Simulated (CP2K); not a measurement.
**NEXAFS of 2-vinylthiophene from linear-response TDDFT**

Wanted: line positions and strengths at the S L₂,₃ edge of 2-vinylthiophene.

Calculated with CP2K 2026.2; linear-response TDDFT with core-valence separation, all-electron GAPW.

This is a report of a sequence of runs, with most program output left out.

## (1) Set-up

Bond lengths: C1–C2 1.339 Å, C2–C3 1.426 Å, C3–C4 1.386 Å, C4–C5 1.426 Å, C5–C6 1.374 Å, C3–S7 1.728 Å, C6–S7 1.706 Å, C1–H8 1.086 Å, C1–H9 1.084 Å, C2–H10 1.088 Å, C4–H11 1.083 Å, C5–H12 1.083 Å, C6–H13 1.081 Å. Angles: C1–C2–C3 122.9°, C1–C2–H10 118.5°, C3–C2–H10 118.6°, C2–C1–H8 120.0°, C2–C1–H9 123.3°, H8–C1–H9 116.7°, C2–C3–C4 131.4°, C2–C3–S7 118.7°, C4–C3–S7 110.0°, C3–C4–C5 113.3°, C3–C4–H11 123.5°, C5–C4–H11 123.2°, C4–C5–C6 111.9°, C4–C5–H12 124.6°.

## (2) Geometry

The start structure is a rough guess, built from the bonding pattern.

Input file run.inp:

```
&GLOBAL
  PROJECT mol
  RUN_TYPE GEO_OPT
  PRINT_LEVEL LOW
  PREFERRED_DIAG_LIBRARY SCALAPACK
&END GLOBAL
&MOTION
  &GEO_OPT
    OPTIMIZER BFGS
    MAX_ITER 60
    MAX_FORCE 6.0E-4
    MAX_DR 6.0E-3
    RMS_DR 3.0E-3
  &END GEO_OPT
&END MOTION
&FORCE_EVAL
  &DFT
    BASIS_SET_FILE_NAME BASIS_MOLOPT_UZH
    POTENTIAL_FILE_NAME POTENTIAL_UZH
    CHARGE 0
    &MGRID
      CUTOFF 320
      REL_CUTOFF 40
    &END MGRID
    &SCF
      EPS_SCF 1.0E-6
      MAX_SCF 60
    &END SCF
    &XC
      &XC_FUNCTIONAL PBE
      &END XC_FUNCTIONAL
    &END XC
  &END DFT
  &SUBSYS
    &CELL
      ABC 14 14 14
      PERIODIC XYZ
    &END CELL
    &TOPOLOGY
      &CENTER_COORDINATES
      &END CENTER_COORDINATES
    &END TOPOLOGY
    &COORD
      C    -2.488500    0.191300    0.104900
      C    -1.501000   -0.660900    0.407500
      C    -0.126100   -0.366900    0.172300
      C     0.492500    0.749200   -0.369800
      C     1.912800    0.635700   -0.427700
      C     2.351400   -0.566900    0.072100
      S     1.060100   -1.546900    0.605200
      H    -3.520600   -0.081300    0.304400
      H    -2.319100    1.165200   -0.339900
      H    -1.760200   -1.619700    0.852500
      H    -0.046800    1.622000   -0.715800
      H     2.575400    1.398900   -0.816700
      H     3.370300   -0.919800    0.151000
    &END COORD
    &KIND C
      BASIS_SET TZV2P-MOLOPT-PBE-GTH-q4
      POTENTIAL GTH-PBE-q4
    &END KIND
    &KIND S
      BASIS_SET TZV2P-MOLOPT-PBE-GTH-q6
      POTENTIAL GTH-PBE-q6
    &END KIND
    &KIND H
      BASIS_SET TZV2P-MOLOPT-PBE-GTH-q1
      POTENTIAL GTH-PBE-q1
    &END KIND
  &END SUBSYS
&END FORCE_EVAL
```

Started as:

```sh
> OMP_NUM_THREADS=2 cp2k.psmp -i run.inp -o run.out
```

The job ended after 5.3 min (2 threads of Arm Neoverse V1, shared host; peak memory 1.5 GiB).

The optimisation converged. Bond lengths (Å): C1–C2 1.346, C2–C3 1.454, C3–C4 1.388, C3–S7 1.737, C4–C5 1.416, C5–C6 1.381, C6–S7 1.712, C–H 1.085 to 1.093.

## (3) S L₂,₃ edge, PBEh(45%), aug-cc-pVDZ

One atom of each bonding pattern is excited: S7 (bonded to 2 C).

Input file run.inp:

```
&GLOBAL
  PROJECT mol
  RUN_TYPE ENERGY
  PRINT_LEVEL LOW
  PREFERRED_DIAG_LIBRARY SCALAPACK
&END GLOBAL
&FORCE_EVAL
  &DFT
    BASIS_SET_FILE_NAME EMSL_BASIS_SETS
    POTENTIAL_FILE_NAME POTENTIAL
    AUTO_BASIS RI_XAS MEDIUM
    CHARGE 0
    &MGRID
      CUTOFF 300
      REL_CUTOFF 50
      NGRIDS 5
    &END MGRID
    &QS
      METHOD GAPW
    &END QS
    &POISSON
      PERIODIC NONE
      PSOLVER WAVELET
    &END POISSON
    &SCF
      SCF_GUESS ATOMIC
      EPS_SCF 1.0E-07
      MAX_SCF 60
    &END SCF
    &RELATIVISTIC
      METHOD ZORA
      ZORA_TYPE MP
      TRANSFORMATION ATOM
    &END RELATIVISTIC
    &XC
      &XC_FUNCTIONAL
        &HYB_GGA_XC_PBEH
          _BETA 0.45
        &END HYB_GGA_XC_PBEH
      &END XC_FUNCTIONAL
      &HF
        FRACTION 0.45
        &MEMORY
          MAX_MEMORY 4800
        &END MEMORY
      &END HF
    &END XC
    &XAS_TDP
      &DONOR_STATES
        DEFINE_EXCITED BY_INDEX
        ATOM_LIST 7
        STATE_TYPES 2p
        N_SEARCH 11
        LOCALIZE
      &END DONOR_STATES
      TAMM_DANCOFF T
      N_EXCITED 16
      EXCITATIONS RCS_SINGLET
      EXCITATIONS RCS_TRIPLET
      SOC
      GRID S 150 200
      &KERNEL
        RI_REGION 3
        &XC_FUNCTIONAL
          &HYB_GGA_XC_PBEH
            _BETA 0.45
          &END HYB_GGA_XC_PBEH
        &END XC_FUNCTIONAL
        &EXACT_EXCHANGE
          FRACTION 0.45
        &END EXACT_EXCHANGE
      &END KERNEL
    &END XAS_TDP
    &LOCALIZE
    &END LOCALIZE
  &END DFT
  &SUBSYS
    &CELL
      ABC 15 15 15
      PERIODIC NONE
    &END CELL
    &TOPOLOGY
      &CENTER_COORDINATES
      &END CENTER_COORDINATES
    &END TOPOLOGY
    &COORD
      C    -2.546739    0.189272    0.106515
      C    -1.518226   -0.629323    0.396174
      C    -0.109007   -0.354087    0.169493
      C     0.524388    0.756095   -0.372827
      C     1.933482    0.626832   -0.425066
      C     2.377838   -0.580333    0.077228
      S     1.070744   -1.550103    0.609725
      H    -3.571244   -0.112683    0.316265
      H    -2.402444    1.172481   -0.341807
      H    -1.741901   -1.600885    0.844947
      H    -0.016489    1.633353   -0.721909
      H     2.601578    1.391097   -0.817154
      H     3.398020   -0.941716    0.158415
    &END COORD
    &KIND C
      BASIS_SET aug-cc-pVDZ
      POTENTIAL ALL
    &END KIND
    &KIND S
      BASIS_SET aug-cc-pVDZ
      POTENTIAL ALL
    &END KIND
    &KIND H
      BASIS_SET aug-cc-pVDZ
      POTENTIAL ALL
    &END KIND
  &END SUBSYS
&END FORCE_EVAL
```

Wall time 2.4 min (2 threads); peak memory 2.9 GiB.

219 basis functions. The leading line of an atom is its first one with 35 % of the strongest within 2.5 eV of its lowest line over the strength cut. The first lines with a strength over 0.0003, states within 0.01 eV together:

```csv
atom,energy (eV),states,"strength, one atom"
S7 (bonded to 2 C),164.47,1,0.0021
,164.75,1,0.0018
,165.54,2,0.0016
,165.86,1,0.0036
,166.50,1,0.0008
,166.59,1,0.0041
,166.61,2,0.0036
```

Broadened with Gaussians of full width 0.5 eV, alike atoms added (oscillator strength per eV; rows of zeros left out):

```csv
E (eV),sum
164.00,0.001
164.25,0.003
164.50,0.006
164.75,0.005
165.00,0.002
165.25,0.002
165.50,0.005
165.75,0.008
166.00,0.006
166.25,0.007
166.50,0.019
166.75,0.022
167.00,0.009
167.25,0.003
167.50,0.010
167.75,0.019
168.00,0.014
168.25,0.007
168.50,0.008
168.75,0.007
169.00,0.004
169.25,0.003
169.50,0.003
169.75,0.004
170.00,0.002
170.25,0.001
```

## (4) GW2X correction, S L₂,₃ edge

Changed: GW2X switched on. The orbitals of the earlier run with this functional and basis are copied in, so most of the SCF is skipped.

Changes to run.inp since step 3:

```diff
@@ -25,3 +25,3 @@
     &SCF
-      SCF_GUESS ATOMIC
+      SCF_GUESS RESTART
       EPS_SCF 1.0E-07
@@ -72,2 +72,4 @@
       &END KERNEL
+      &GW2X
+      &END GW2X
     &END XAS_TDP
```

Elapsed: 44 s, on 2 threads; peak memory 3 GiB; 78 s of CPU time.

The closing ENERGY line (-629.859 Ha) differs from the SCF total energy (-631.728 Ha); it is printed after the GW2X step and isn't used here.

The lowest line over the strength cut lies at 167.31 eV, against 164.47 eV (PBEh(45%), aug-cc-pVDZ).

Core ionisation energies at this level: S7 171.01/171.09/172.15 eV; the 2p½ level lies 1.10 eV above the 2p3/2 pair.

## (5) Another basis, S L₂,₃ edge

Changed: basis from aug-cc-pVDZ to pc-2.

Changes to run.inp since step 3:

```diff
@@ -101,3 +101,3 @@
     &KIND C
-      BASIS_SET aug-cc-pVDZ
+      BASIS_SET pc-2
       POTENTIAL ALL
@@ -105,3 +105,3 @@
     &KIND S
-      BASIS_SET aug-cc-pVDZ
+      BASIS_SET pc-2
       POTENTIAL ALL
@@ -109,3 +109,3 @@
     &KIND H
-      BASIS_SET aug-cc-pVDZ
+      BASIS_SET pc-2
       POTENTIAL ALL
```

It took 2.9 min on 2 threads; peak memory 4.6 GiB.

The lowest line over the strength cut lies at 163.44 eV, against 164.47 eV (PBEh(45%), aug-cc-pVDZ).

```csv
atom,energy (eV),states,"strength, one atom"
S7 (bonded to 2 C),163.44,2,0.0010
,163.54,1,0.0004
,163.63,1,0.0050
,163.94,1,0.0042
```

## (6) The S L₂,₃ edge level by level

```csv
level,exact exchange (%),S7 (eV)
PBEh(45%),45,164.6
PBEh(45%) + GW2X,45,167.4
```

First maxima of the broadened partial spectra.

## (7) Outcome

| Property | Result |
| --- | --- |
| S L₂,₃ edge, leading lines, PBEh(45%) + GW2X | S7 167.31 eV |

**Reading.** Not shown: BHandHLYP + GW2X at the S L₂,₃ edge and BHandHLYP at the S L₂,₃ edge, which gave a spurious low root or one that runs against the share of exact exchange. Lines are vertical, at one geometry, with no vibrational structure. GW2X ionisation energies and lines can be off by 1 to 2 eV either way, and a good line position may hide errors that cancel. Rydberg lines, and the discretised continuum above threshold, depend on the basis and the box.

[Logs are printed without paths, hosts, clocks, repeated set-up lines and the standing remarks that a program may print on its own settings, such as how far it seeks lower states.]

[Hosts, paths, dates, database ids (printed as entryN), source tags and the programs' standing remarks are cut or masked in the printed files.]
